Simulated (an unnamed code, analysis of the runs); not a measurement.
## (GeH2)2 chain with amine ends, between Au electrodes: current against bias, fitted and tested on a withheld row

System: (GeH2)2 chain with amine ends, between Au electrodes, 74 Au, 2 N, 2 Ge and 8 H in the cell. Electrodes: Au; the apex atoms were set 8.877 Å apart; the free molecule is [NH2][GeH2][GeH2][NH2]. Cell as run: a = 8.825, b = 8.825, c = 30.157 Å, angles 90.0, 90.0, 60.0°, 86 atoms. From the study “A homologous series of junctions, from (GeH2)2 chain with amine ends, between Au (111) faces with adatoms”.

Method: DFT PBE, plane waves, PAW; relaxation of a junction, electrodes held but for their tips; Landauer integrals over the computed T(E), interpolated linearly between its energies (unnamed code). Semilocal functionals put a molecule's frontier levels too near the Fermi level, so conductances off resonance usually come out too high. The mesh of 4 × 4 points across the current is coarse: where the lead's channel count steps, T(E) can show bumps that belong to the mesh. The free region is short: held atoms still bear up to 0.5 eV/Å after a relaxation. Spin-orbit coupling is left out, which matters for the bands of heavy atoms.

Current from the zero-bias T(E). The two levels move by half the bias each and T(E) is held rigid.

The table, with one value held back:

```csv
bias (V),current (μA)
0,0.000
0.1,0.345
0.2,0.705
0.3,1.104
0.4,?
0.5,2.049
0.6,2.435
0.7,2.741
0.8,3.034
```

Fit the rows given and predict the current at bias = 0.4 V.

**Law.** With a transmission fixed at zero bias and a window split evenly, the current is odd in the bias: the first term is the conductance and the next ones follow the change of the transmission across the window. In symbols, I = c1 V + c3 V³ + c5 V⁵, with current in μA.

**Fit.** Least squares on 7 rows gives c1 = 3.52061, c3 = 2.83559 and c5 = -3.82832.

| bias (V) | computed | fit | computed − fit |
| --- | --- | --- | --- |
| 0.1 | 0.345 | 0.3549 | -0.0099 |
| 0.2 | 0.705 | 0.7256 | -0.0206 |
| 0.3 | 1.104 | 1.1234 | -0.0194 |
| 0.5 | 2.049 | 1.9951 | 0.0539 |
| 0.6 | 2.435 | 2.4272 | 0.0078 |
| 0.7 | 2.741 | 2.7936 | -0.0526 |
| 0.8 | 3.034 | 3.0138 | 0.0202 |

In this fit the linear term is a conductance of 0.0454 G₀ (G₀ = 77.48 μS).

**Prediction.** At bias = 0.4 V the law predicts 1.5505 μA. The computed value is 1.569 μA, 0.0185 above the prediction (1.2 % of it). The row lies between fitted rows, so this is an interpolation. The miss is smaller than the rms residual of the fit, 0.0317.

Measured cost: 3.1 min on 1 × NVIDIA GB200 (shared by up to 2 runs) with 16 threads of Arm Neoverse V2, shared host (unnamed code, SCF, transmission and DOS, PBE, GeH4Au37N, 86 atoms, k-mesh 4×4×1, cutoff 420 eV).

[Logs are printed without paths, hosts, clocks, repeated set-up lines and the standing remarks that a program may print on its own settings, such as how far it seeks lower states.]

[Hosts, paths, dates, database ids (printed as entryN), source tags and the programs' standing remarks are cut or masked in the printed files.]
